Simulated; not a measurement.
# Hf2CO2 monolayer: phonons and vibrational spectra, part 2 of 3

Wanted: phonon frequencies of Hf2CO2 monolayer and what follows from them.

DFT LDA, scalar-relativistic, plane waves, PAW; PAW set soft_1.

So far. Step 4 (Relaxing to small forces for the phonons): The largest force component left is 0.0016 meV/Å, within the tolerances set.

### Step 5. Zone-centre response

The zone centre comes first: it holds the modes that light can see, as far as symmetry allows. The response to a homogeneous field gives the Born charges and the dielectric tensor, and its change with displacement the Raman tensors.

File input.yaml:

```yaml
crystal:
  lattice:
    - [3.2193228019, 0.0, 0.0]
    - [-1.609661401, 2.7880153294, 0.0]
    - [0.0, 0.0, 32.6]
  atoms:
    - { symbol: C, position: [0.0, 0.0, 0.3067484663] }
    - { symbol: Hf, position: [0.3333333333, 0.6666666667, 0.3484484459] }
    - { symbol: Hf, position: [0.6666666667, 0.3333333333, 0.2650484866] }
    - { symbol: O, position: [0.6666666667, 0.3333333333, 0.3764995059] }
    - { symbol: O, position: [0.3333333333, 0.6666666667, 0.2369974267] }
  periodic: [true, true, false]
kpoints:
  mp_grid: { grid: [12, 12, 1] }
hamiltonian:
  xc: lda
  pseudopotentials: { kind: paw, paw: { folder: soft_1 }, xc_functional: pbe }
scf:
  occupations: { method: fixed }
output:
  eigenvalues: true
phonons:
  method: dfpt
  dielectric: true
  raman: true
```

Launch:

```sh
> dft run input.yaml --threads 8 --pin off --max-ram 16384MiB --backend cpu --events-out ev --progress --plain --runs-dir out
```

Numbers of over 12 decimals in the logs are rounded to 6 here.

The program printed:

```text
Warning: phonons.dielectric: true without phonons.rigid_motions: the static dielectric tensor ε⁰ will be withheld (ε∞, Z* and the rows of modes are given); for a crystal or a slab, whose only rigid motions are the translations, set phonons.rigid_motions: translations
Warning: crystal.symmetry: narrowed to the stabiliser of the run's FFT grids — unitary ops 12 → 6. A phonons.method: dfpt run fills in the rows of the dynamical matrix that it does not solve by its symmetry operations, which is exact only for operations that map its FFT grids onto themselves: filled in by any other, the frequencies could depend on the order in which like atoms are typed, or, by more than the grids' own error, on where the crystal sits among the grids' points. Excluded: 6 operations. The run can therefore solve more perturbations, solve them on more k-points, or both, and cost more. [rest of the remark cut]
[...]
Crystal: 5 atoms, lattice volume = 292.602 Å³
Basis set: ecut = 420 eV, 5809 PW (Γ), exchange–correlation on 48×48×450 points (8 copies of the dense FFT grid, shifted against one another)
Bands: 41, of which v1, the nominal top of the filled ones, is band 34 counted from 1 (33 counted from 0)
Symmetry: 12 space group operations
k-points: 43 of 144 (irreducible under 2 space group operations, time reversal used)
[...]
SCF iter   1: F=—  HF=-32321.047621 eV  |F-HF|=—  |Δ(HF+E_count)|=         —  Δρ=7.63e-2  dr2=2.16e1  ethr=3.10e-3  ⟨swp⟩=6.1  Hψ=8885  notcnv=0  defer=209
[...]
SCF iter  13: F=-32315.021579 eV  HF=-32315.021579 eV  |F-HF|=2.07e-10  |Δ(HF+E_count)|=  3.64e-11  Δρ=5.14e-8  dr2=5.18e-12  ethr=1.00e-12  ⟨swp⟩=30.0  Hψ=23891  notcnv=0
SCF 1 converged in 13 iterations: F = -32315.021579 eV  dr2 = 5.18e-12
[...]
DFPT response loops at Γ: preconditioner auto → none (the input reference at scf.mixing.eps_inf says where Resta's filter doesn't serve); β = 0.50; Broyden in place of MSR1
── the response to a field inside a basis, on 20×20×2 k-points: an SCF that follows is theirs, and a resumed run solves both again ──
Bands: 35, of which v1, the nominal top of the filled ones, is band 34 counted from 1 (33 counted from 0)
k-points: 210
[...]
Eigensolver: Dense (210 Hₖ)
SCF iter   1: F=—  HF=-32314.994358 eV  |F-HF|=—  |Δ(HF+E_count)|=         —  Δρ=1.50e-4  dr2=1.46e-5  ethr=1.00e-1
[...]
SCF iter   8: F=-32314.994355 eV  HF=-32314.994355 eV  |F-HF|=2.15e-10  |Δ(HF+E_count)|=  1.82e-11  Δρ=8.79e-8  dr2=1.26e-11  ethr=1.00e-12
SCF 1 converged in 8 iterations: F = -32314.994355 eV  dr2 = 1.26e-11
[...]
SCF converged after 13 iterations
Free energy (F): -32315.021579 eV
[...]
Internal energy: -32315.021579 eV  (E = F + TS)
E sigma→0 (E₀):  -32315.021579 eV
Fermi energy:    -5.549092 eV
[...]
--- Band table (eV; the first three rows and the last of 43) ---
  k-point 0: bands = [... 30 lower, -10.0901, -7.0133, -5.5491, -5.5491, -3.3818, -3.3818, -2.9462, -1.6509 (-1.6509°), ... 3 higher]
  k-point 1: bands = [... 30 lower, -9.9467, -6.8422, -6.1729, -5.8327, -3.4284, -3.0322, -2.8246, -1.5902 (-1.5902°), ... 3 higher]
  k-point 2: bands = [... 30 lower, -9.6675, -7.3267, -6.6065, -6.3170, -3.8212, -2.4264, -2.3977, -1.5257, ... 3 higher]
  k-point 42: bands = [... 30 lower, -9.5321, -8.0963, -8.0172, -7.5564, -3.3471, -2.2009, -1.4401, -1.2778, ... 3 higher]
  ° read free of the cell's end (the report's vacuum.weakly_bound_levels)
--- Phonons (Γ-DFPT): 10 representative perturbations + reference, on 43 of 144 k-points (Σ response iterations 54) ---
  ASR residual: 6.189e-5 → 0.000e0 eV/Å²; symmetrization residual: 1.430e-5 eV/Å²
  The last average, over the group as it would stand without the narrowing to the FFT grids, took up to 1.983e-6 eV/Å² of the zone centre's force constants
  ASR residual per site (eV/Å²): 3.56e-5 5.56e-5 5.52e-5 5.76e-5 6.19e-5
  Γ frequencies (cm⁻¹): 0.00 0.00 0.00 87.90 87.90 180.61 301.77 301.77 447.77 447.77 525.76 527.46 533.29 533.29 737.89
  ε∞ (high-frequency dielectric tensor):
        3.156275     0.000000    -0.000000
        0.000000     3.156275    -0.000000
       -0.000000    -0.000000     1.168079
  α∞ (the layer's polarisability for a field applied outside it; Å, Gaussian; ε∞ is over the cell's 32.600 Å):
        5.593865     0.000000    -0.000000
        0.000000     5.593865    -0.000000
       -0.000000    -0.000000     0.436035
  ε⁰ (static dielectric tensor): not given — the deck does not say what the cell's rigid motions are, and on a molecule in a box or a wire the rigid rotations would enter the sum over the modes at Γ. For a crystal or a slab, whose only rigid motions are the translations, set phonons.rigid_motions: translations.
  Born effective charges Z* (e; rows j = field, columns β = displacement):
    site 0:
        -5.20923   -0.00000    0.00000
        -0.00000   -5.20923    0.00000
         0.00000    0.00000   -0.35130
    site 1:
         6.18887    0.00000   -0.00000
         0.00000    6.18887   -0.00000
        -0.00000   -0.00000    0.58729
    site 2:
         6.18887    0.00000   -0.00000
         0.00000    6.18887   -0.00000
        -0.00000   -0.00000    0.58729
    site 3:
        -3.58425   -0.00000    0.00000
        -0.00000   -3.58425    0.00000
         0.00000    0.00000   -0.41164
    site 4:
        -3.58425   -0.00000   -0.00000
        -0.00000   -3.58425    0.00000
         0.00000    0.00000   -0.41164
  Z* charge neutrality: 4.224e-3 e pre-enforcement
  solved inside a basis spanned on kpoints, on 20×20×2 k-points transformed towards the longest dipole: ε∞ is read to err by 1.4e-2, Z* by 4.9e-2 e (field_mesh: kpoints solves on kpoints); Z* is corrected for what the basis lacks
  Raman tensors (in the event stream and the table raman_tensors.tsv): an entry may err by 3.8e-1 Å², one of the second-order susceptibility by 4.5e-19 pm/V (basis, points and sum rule); their sum over the sites missed zero by 5.329e-15 Å² ahead of its enforcement
  optical modes at Γ without the LO–TO term, one row a degenerate level:
      ω (cm⁻¹)  modes    IR ((D/Å)²/amu)  static Raman (Å⁴/amu)  depolarisation
         87.90      2             0.0000                51.9347           0.750
        180.61      1             0.0000               181.8042           0.117
        301.77      2           190.5096                 0.0000               —
        447.77      2             0.0000                57.8834           0.750
        525.76      1             0.6095                 0.0000               —
        527.46      1             0.0000               387.5810           0.115
        533.29      2             7.6414                 0.0000               —
        737.89      1             0.2054                 0.0000               —
```

The job ended after 22 min (8 threads of Arm Neoverse V2, shared host; peak memory 5.6 GiB).

This step gave:

* sum-rule residual before enforcement: 6.19e-5 eV/Å²
* miss of the charge sum rule: 0.004224 e
* estimated error of the dielectric tensor: 0.01363
* estimated error of the Born charges: 0.04904 e
* point group: -3m
* highest optical mode at the zone centre (no LO-TO term): 737.9 cm⁻¹
* lowest optical zone-centre mode: 87.9 cm⁻¹
* largest Born charge (third of the trace): 4.322 e

Without the LO-TO term. Patterns of degenerate modes are one choice out of their space. The modes at Γ (shares of kinetic energy by element, %):

| mode | frequency (cm⁻¹) | symmetry | C % | Hf % | O % |
| --- | --- | --- | --- | --- | --- |
| 1 | 0.0 | acoustic | 3 | 89 | 8 |
| 2 | 0.0 | acoustic | 3 | 89 | 8 |
| 3 | 0.0 | acoustic | 3 | 89 | 8 |
| 4 | 87.9 | Eg | 0 | 96 | 4 |
| 5 | 87.9 | Eg | 0 | 96 | 4 |
| 6 | 180.6 | A1g | 0 | 91 | 9 |
| 7 | 301.8 | Eu | 34 | 11 | 55 |
| 8 | 301.8 | Eu | 34 | 11 | 55 |
| 9 | 447.8 | Eg | 0 | 4 | 96 |
| 10 | 447.8 | Eg | 0 | 4 | 96 |
| 11 | 525.8 | A2u | 0 | 9 | 91 |
| 12 | 527.5 | A1g | 0 | 9 | 91 |
| 13 | 533.3 | Eu | 63 | 0 | 37 |
| 14 | 533.3 | Eu | 63 | 0 | 37 |
| 15 | 737.9 | A2u | 97 | 2 | 1 |

Displacements in mode 4 (87.9 cm⁻¹), the largest set to 1:
```
C1   0.00  0.00  0.00
Hf2 -0.36 -1.00  0.00
Hf3  0.36  1.00  0.00
O4  -0.24 -0.67  0.00
O5   0.24  0.67  0.00
```

Displacements in mode 6 (180.6 cm⁻¹), the largest set to 1:
```
C1   0.00  0.00  0.00
Hf2  0.00  0.00  0.98
Hf3  0.00  0.00 -0.98
O4   0.00  0.00  1.00
O5   0.00  0.00 -1.00
```

High-frequency dielectric tensor, averaged over the cell of height 32.6 Å or as lengthened by the program, vacuum included. Tensor:

|  | x | y | z |
| --- | --- | --- | --- |
| x | 3.156 | 0 | 0 |
| y | 0 | 3.156 | 0 |
| z | 0 | 0 | 1.168 |

Born charge (rows field, columns displacement) (e), principal values of the symmetric part by kind of site:

| atom | atoms with these values | low | middle | high | mean |
| --- | --- | --- | --- | --- | --- |
| C1 | 1 | -5.21 | -5.21 | -0.35 | -3.59 |
| Hf2 | 2 | 0.59 | 6.19 | 6.19 | 4.32 |
| O4 | 2 | -3.58 | -3.58 | -0.41 | -2.53 |

In full for C1:

```
-5.21  0.00  0.00
 0.00 -5.21  0.00
 0.00  0.00 -0.35
```

Transverse modes. Infrared lines, with heights relative to the strongest:

| position (cm⁻¹) | label | relative intensity |
| --- | --- | --- |
| 88 | Eg | 0.0 |
| 181 | A1g | 0.0 |
| 302 | Eu | 100 |
| 448 | Eg | 0.0 |
| 526 | A2u | 0.3 |
| 528 | A1g | 0.0 |
| 533 | Eu | 4.0 |
| 738 | A2u | 0.1 |

Activity x (w_L - w)^4 (n + 1)/w, 532 nm, 300 K; the tensors are static ones, while 532 nm light lies above the computed direct gap, where resonance would change the heights. Lines of the Raman spectrum (strongest = 100):

| position (cm⁻¹) | label | relative intensity |
| --- | --- | --- |
| 88 | Eg | 100 |
| 181 | A1g | 99 |
| 302 | Eu | 0.0 |
| 448 | Eg | 7.9 |
| 526 | A2u | 0.0 |
| 528 | A1g | 42 |
| 533 | Eu | 0.0 |
| 738 | A2u | 0.0 |

Before it was imposed, the acoustic sum rule was missed by 6.2e-5 eV/Å² and the charge sum rule by 0.0042 e. Small misses are needed for a sound result but don't prove that mesh and cutoff are converged. The lowest optical mode is real, 87.9 cm⁻¹.

### Step 6. Phonons on a q mesh

Stability and thermal properties need the whole zone. Linear response on a 3×3×1 q mesh gives force constants as far as a supercell of that size would, and the tensors from the zone-centre run are typed in so that the long-range dipole term is interpolated apart.

input.yaml, the sections that differ from step 5:

```yaml
phonons:
  method: dfpt
  qmesh: [3, 3, 1]
  temperatures: { t_max: 1000, t_step: 50 }
  qpath:
    path:
      - [0.0, 0.0, 0.0]
      - [0.5, 0.0, 0.0]
      - [0.33333333, 0.33333333, 0.0]
      - [0.0, 0.0, 0.0]
    npoints: 10
  isolated: true
  non_analytic_term:
    high_frequency_dielectric_tensor: [[3.1563, 0.0, 0.0], [0.0, 3.1563, 0.0], [0.0, 0.0, 1.1681]]
    born_effective_charges:
      - { species: C, tensor: [[-5.2092, 0.0, 0.0], [0.0, -5.2092, 0.0], [0.0, 0.0, -0.3513]] }
      - { species: Hf, tensor: [[6.1889, 0.0, 0.0], [0.0, 6.1889, 0.0], [0.0, 0.0, 0.5873]] }
      - { species: Hf, tensor: [[6.1889, 0.0, 0.0], [0.0, 6.1889, 0.0], [0.0, 0.0, 0.5873]] }
      - { species: O, tensor: [[-3.5843, 0.0, 0.0], [0.0, -3.5843, 0.0], [0.0, 0.0, -0.4116]] }
      - { species: O, tensor: [[-3.5843, 0.0, 0.0], [0.0, -3.5843, 0.0], [0.0, 0.0, -0.4116]] }
    source: "zone-centre run at this cell"
# crystal, kpoints, hamiltonian, scf, output: as in step 5
```

The program printed:

```text
Warning: phonons: the dynamical matrix that this run interpolates holds no multipole term above the dipole-dipole one, and a site of this crystal is no centre of inversion, so its interpolated transverse optical and acoustic branches and sound speeds can stay off near Gamma, and the density of states and the thermodynamics with them. What a run solves at a wave vector of phonons.qpoints, Gamma apart, where the deck admits one, is free of this, and under fd what a larger phonons.supercell samples
[...]
Crystal: 5 atoms, lattice volume = 292.602 Å³
Basis set: ecut = 420 eV, 5809 PW (Γ), exchange–correlation on 48×48×450 points (8 copies of the dense FFT grid, shifted against one another)
Bands: 41, of which v1, the nominal top of the filled ones, is band 34 counted from 1 (33 counted from 0)
Symmetry: 12 space group operations
k-points: 19 of 144 (irreducible under 6 space group operations, time reversal used)
[...]
SCF iter   1: F=—  HF=-32321.048591 eV  |F-HF|=—  |Δ(HF+E_count)|=         —  Δρ=7.64e-2  dr2=2.16e1  ethr=3.10e-3  ⟨swp⟩=6.1  Hψ=3973  notcnv=0  defer=91
[...]
SCF iter  13: F=-32315.021579 eV  HF=-32315.021579 eV  |F-HF|=5.46e-11  |Δ(HF+E_count)|=  2.07e-10  Δρ=5.42e-8  dr2=8.75e-12  ethr=1.00e-12  ⟨swp⟩=30.9  Hψ=10965  notcnv=0
SCF 1 converged in 13 iterations: F = -32315.021579 eV  dr2 = 8.75e-12
[...]
NSCF: frozen V_eff on 19 k-points
[...]
DFPT response loops at q = (0, 0, 0) (fractional): preconditioner auto → none (the input reference at scf.mixing.eps_inf says where Resta's filter doesn't serve); β = 0.50; Broyden in place of MSR1
[...]
SCF converged after 13 iterations
Free energy (F): -32315.021579 eV
[...]
Internal energy: -32315.021579 eV  (E = F + TS)
E sigma→0 (E₀):  -32315.021579 eV
Fermi energy:    -5.549088 eV
[...]
--- Band table (eV; the first three rows and the last of 19) ---
  k-point 0: bands = [... 30 lower, -10.0901, -7.0132, -5.5491, -5.5491, -3.3818, -3.3818, -2.9462, -1.6509 (-1.6509°), ... 3 higher]
  k-point 1: bands = [... 30 lower, -9.9467, -6.8422, -6.1729, -5.8327, -3.4284, -3.0322, -2.8246, -1.5902 (-1.5902°), ... 3 higher]
  k-point 2: bands = [... 30 lower, -9.6675, -7.3267, -6.6065, -6.3170, -3.8212, -2.4263, -2.3977, -1.5257, ... 3 higher]
  k-point 18: bands = [... 30 lower, -9.6359, -8.1340, -8.0768, -8.0768, -3.0444, -2.0224, -2.0224, -1.0448, ... 3 higher]
  ° read free of the cell's end (the report's vacuum.weakly_bound_levels)
--- Phonons (Γ-DFPT): 10 representative perturbations + reference (Σ response iterations 55) ---
  ASR residual: 3.987e-5 → 0.000e0 eV/Å²; symmetrization residual: 4.065e-6 eV/Å²
[...]
ASR residual per site (eV/Å²): 1.00e-5 3.22e-5 2.99e-5 3.97e-5 3.99e-5
[...]
--- Phonons (arbitrary-q DFPT): 3 irreducible q on the 3×3×1 mesh ---
  q = [0.0000, 0.0000, 0.0000] (star 1, of the zone-centre solve; hermiticity 2.75e-7, symmetrization 8.27e-11, taken by the last average 9.48e-8): -0.00 0.00 0.00 87.90 87.90 180.61 301.77 301.77 447.77 447.77 525.76 527.46 533.29 533.29 737.89
  q = [0.0000, 0.3333, 0.0000] (star 6, 15 solved perturbations on 78 of 144 k-point pairs; hermiticity 1.36e-7, symmetrization 1.81e-10, taken by the last average 8.46e-8): 93.94 105.08 119.01 144.94 180.83 218.17 388.05 403.67 433.94 446.15 483.80 521.06 535.11 662.18 700.39
  q = [0.3333, 0.3333, 0.0000] (star 2, 10 solved perturbations in 545 linear systems a pass and spin channel, the states on 78 of 144 k-point pairs; hermiticity 7.05e-8, symmetrization 8.67e-8, taken by the last average 6.59e-8): 113.92 113.92 148.11 199.88 199.88 220.04 441.01 441.01 450.64 468.12 470.87 470.87 611.94 658.37 658.37
  sum rule: each row above includes the acoustic sum rule's correction from the zone centre's row sums; it moved no ω² by more than (0.82 cm⁻¹)²
  mesh force constants: q→R imaginary residual 0.00e0; ASR residual 3.987e-5 → 0.000e0 eV/Å²; symmetrization residual 3.197e-14 eV/Å²
  interpolated dispersion: 31 rows × 15 modes
  density of states and harmonic sums: on the 24×24×1 q-mesh, interpolated from the force constants of a 3×3×1 supercell (with the dipole–dipole term of supplied tensors)
  largest difference from the sums on the solved wave vectors: F 6.81e-2 eV, S 9.51e-5 and C_V 2.60e-5 eV/K
  zero-point energy: 0.338335 eV/cell   skipped modes (ω ≤ 0): 5, of them read as no rigid motion or as one in doubt: 2 (2.083e-2 modes/cell left out, lowest -8.07 cm⁻¹)   left out of the sums: 1.74e-3 of the cell's modes: C_V's classical limit lies that fraction below 3 k_B per atom; for a crystal, a wire or a layer, F and S can be off by more, and a phonons.interpolated_qmesh denser along its periods is the remedy for the sampling
```

Wall time 6.6 min (8 threads); peak memory 2.6 GiB; 51 min of CPU time.

Numbers from this step:

```
sum-rule residual before enforcement                    : 3.99e-5 eV/Å²
lowest frequency on the path                            : -9.176 cm⁻¹
highest frequency on the path or at a solved wavevector : 737.9 cm⁻¹
lowest mode on the q mesh (acoustic modes at Γ apart)   : 87.9 cm⁻¹
```

Frequencies (cm⁻¹) solved at each irreducible wavevector; negative means imaginary. Frequencies by wavevector, by row:

| q in reciprocal lattice units | star | mode 1 | mode 2 | mode 3 | mode 4 | mode 13 | mode 14 | mode 15 |
| --- | --- | --- | --- | --- | --- | --- | --- | --- |
| 0 0 0 | 1 | 0 | 0 | 0 | 87.9 | 533.3 | 533.3 | 737.9 |
| 0 0.3333 0 | 6 | 93.9 | 105.1 | 119 | 144.9 | 535.1 | 662.2 | 700.4 |
| 0.3333 0.3333 0 | 2 | 113.9 | 113.9 | 148.1 | 199.9 | 611.9 | 658.4 | 658.4 |

Interpolated from a 3×3×1 q mesh, with the LO-TO term (at Γ the limit along the path; where Γ stands inside the path, tables give the limit on arrival). Phonon branches along the path, in cm⁻¹:

| point | branch 1 | branch 2 | branch 3 | branch 4 | branch 12 | branch 13 | branch 14 | branch 15 |
| --- | --- | --- | --- | --- | --- | --- | --- | --- |
| Γ | 0 | 0 | 0 | 88 | 528 | 533 | 533 | 738 |
| halfway | 75 | 86 | 108 | 155 | 532 | 532 | 690 | 709 |
| M | 109 | 120 | 121 | 130 | 515 | 543 | 612 | 705 |
| halfway | 109 | 119 | 136 | 162 | 485 | 592 | 613 | 694 |
| K | 114 | 114 | 148 | 200 | 471 | 612 | 658 | 658 |
| halfway | 83 | 102 | 123 | 154 | 522 | 540 | 689 | 694 |
| Γ | 0 | 0 | 0 | 88 | 528 | 533 | 533 | 738 |

Tetrahedra on a 24×24×1 mesh, mean over bins of 10 cm-1. Interpolated from a 3×3×1 q mesh. Phonon density of states against wavenumber; read off at these points:

wavenumber (cm⁻¹), phonon density of states (1/cm⁻¹/cell) and a bar:
```
       -5     0.0021 #
       35     0.0047 ##
       65     0.0094 ###
      105     0.0634 ######################
      125     0.0677 ########################
      135     0.0488 #################
      175     0.0367 #############
      195     0.0506 ##################
      205     0.0064 ##
      245     0.0085 ###
      275     0.0000 
      315     0.0027 #
      345     0.0032 #
      385     0.0154 #####
      415     0.0234 ########
      445     0.0859 ##############################
      455     0.0511 ##################
      485     0.0254 #########
      525     0.0284 ##########
      535     0.0546 ###################
      555     0.0105 ####
      595     0.0046 ##
      625     0.0109 ####
      665     0.0102 ####
      695     0.0308 ###########
      735     0.0081 ###
```

(Continued in part 3 of 3.)

[Logs are printed without paths, hosts, clocks, repeated set-up lines and the standing remarks that a program may print on its own settings, such as how far it seeks lower states.]

[Hosts, paths, dates, database ids (printed as entryN), source tags and the programs' standing remarks are cut or masked in the printed files.]
